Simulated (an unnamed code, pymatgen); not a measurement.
## From a powder pattern to the unit cell

Radiation: neutrons of λ = 1 Å. One phase. Its formula is AlTc. Its calculated density is 7.10 g/cm³.

Calculated pattern (pymatgen): kinematic powder neutron diffraction, constant wavelength, bound coherent scattering lengths of natural elements, Lorentz factor 1/(sin² θ cos θ), nuclear scattering alone, isotropic B of 0.66 Å² (Tc) and 1.25 Å² (Al). Listed are lines of intensity 1 or more between 0° and 70°.

| 2θ (°) | d (Å) | I |
| --- | --- | --- |
| 13.836 | 4.1510 | 10.5 |
| 23.368 | 2.4690 | 25.0 |
| 24.395 | 2.3665 | 14.8 |
| 27.257 | 2.1220 | 100.0 |
| 27.880 | 2.0755 | 22.8 |
| 31.495 | 1.8423 | 8.5 |
| 36.687 | 1.5887 | 20.2 |
| 41.068 | 1.4255 | 29.9 |
| 42.367 | 1.3837 | 1.2 |
| 42.556 | 1.3778 | 4.2 |
| 43.539 | 1.3482 | 6.9 |
| 47.786 | 1.2345 | 6.0 |
| 48.345 | 1.2211 | 3.1 |
| 48.942 | 1.2070 | 28.9 |
| 49.993 | 1.1833 | 27.6 |
| 50.368 | 1.1750 | 38.1 |
| 52.655 | 1.1274 | 2.5 |
| 55.770 | 1.0691 | 2.2 |
| 56.232 | 1.0610 | 8.6 |
| 57.607 | 1.0378 | 4.7 |
| 60.477 | 0.9928 | 3.9 |
| 60.624 | 0.9907 | 1.7 |
| 63.019 | 0.9567 | 6.9 |
| 64.797 | 0.9332 | 6.5 |
| 65.255 | 0.9273 | 2.9 |
| 65.748 | 0.9212 | 15.1 |
| 66.621 | 0.9105 | 29.3 |
| 68.867 | 0.8843 | 2.5 |

Find the lattice, the cell and the symmetry.

The lines index on hexagonal axes, where 1/d² = 4(h² + hk + k²)/(3a²) + l²/c². Least squares over the listed lines gives 4/(3a²) = 0.164049 and 1/c² = 0.014509 Å⁻².

| 2θ (°) | 1/d² obs | hkl | 1/d² calc |
| --- | --- | --- | --- |
| 13.836 | 0.05803 | 002 | 0.05803 |
| 23.368 | 0.16405 | 100 | 0.16405 |
| 24.395 | 0.17856 | 101 | 0.17856 |
| 27.257 | 0.22208 | 102 | 0.22208 |
| 27.880 | 0.23214 | 004 | 0.23214 |
| 31.495 | 0.29463 | 103 | 0.29463 |
| 36.687 | 0.39618 | 104 | 0.39619 |
| 41.068 | 0.49214 | 110 | 0.49215 |
| 42.367 | 0.52231 | 006 | 0.52231 |
| 42.556 | 0.52677 | 105 | 0.52676 |
| 43.539 | 0.55019 | 112 | 0.55018 |
| 47.786 | 0.65620 | 200 | 0.65620 |
| 48.345 | 0.67071 | 201 | 0.67071 |
| 48.942 | 0.68635 | 106 | 0.68636 |

(The table shows the first 14 lines; the rest index alike.) Cell: a = 2.8509 Å, c = 8.3021 Å; volume 58.4 Å³.

In the true structure no condition holds for general hkl: the lattice is primitive. Further conditions: hhl: l=2n (conditions on zones mark glide planes, those on rows screw axes). Absences alone leave P31c, P-31c, P6_3mc, P-62c and P6_3/mmc; intensities must choose among them.

Z = ρV/(1.6605 M) = 7.10 × 58.4/(1.6605 × 124.98) = 2.00, so Z = 2.

Structure used (AlTc, P6_3/mmc (no. 194)):

```csv
site,atom,x,y,z
2a,Tc,0,0,1/2
2c,Al,1/3,2/3,1/4
```

A made-up structure: cell and coordinates come from a PBE relaxation of a made-up starting structure.

Wall times of the underlying runs (AlTc), all on 4 threads of Arm Neoverse V2, shared host:

| program | run | level | atoms | k-mesh | cutoff | wall time |
| --- | --- | --- | --- | --- | --- | --- |
| pymatgen | neutron powder pattern | – | – | – | – | 1 s |
| unnamed code | cell relaxation | PBE | 4 | 9×9×4 | 500 eV | 9.5 s |

[Logs are printed without paths, hosts, clocks, repeated set-up lines and the standing remarks that a program may print on its own settings, such as how far it seeks lower states.]

[A formula made up here can match a known compound.]
